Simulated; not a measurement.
Below: the electronic bands of GaP wire along [111], 26 atoms a period, H-terminated.

Computed with an electronic-structure code: DFT PBE, plane waves, PAW; bands of a perfect wire; PAW set soft_1. Run with cutoff 420 eV, 1×1×9 k-mesh, Fermi-Dirac occupations, smearing width 0.05 eV, PAW set soft 1. The program's warnings: k point list ram cut and xc potential rough in thin density.

The electronic bands at the labelled points (eV, zero at the Fermi level; v1 is the highest filled band, c1 the lowest empty one):

```
  point     v4     v3     v2     v1    c1    c2    c3    c4
      Γ  -1.81  -1.81  -1.80  -1.52  1.54  1.76  2.05  2.05
halfway  -1.82  -1.82  -1.77  -1.75  1.63  1.87  1.89  1.90
      Z  -2.09  -1.83  -1.83  -1.75  1.74  1.74  1.75  1.87
```

Q: Describe the result.

The path shows a direct gap of 3.06 eV (valence top at Γ, conduction bottom at Γ). The 264 valence electrons fill 132 bands exactly, which allows a gap.

Run time: 32 min on 4 threads of Arm Neoverse V1, shared host (SCF, bands and DOS, PBE, Ga13P13H30, 56 atoms, k-mesh 1×1×9, cutoff 420 eV).

[Logs are printed without paths, hosts, clocks, repeated set-up lines and the standing remarks that a program may print on its own settings, such as how far it seeks lower states.]

[Hosts, paths, dates, database ids (printed as entryN), source tags and the programs' standing remarks are cut or masked in the printed files.]
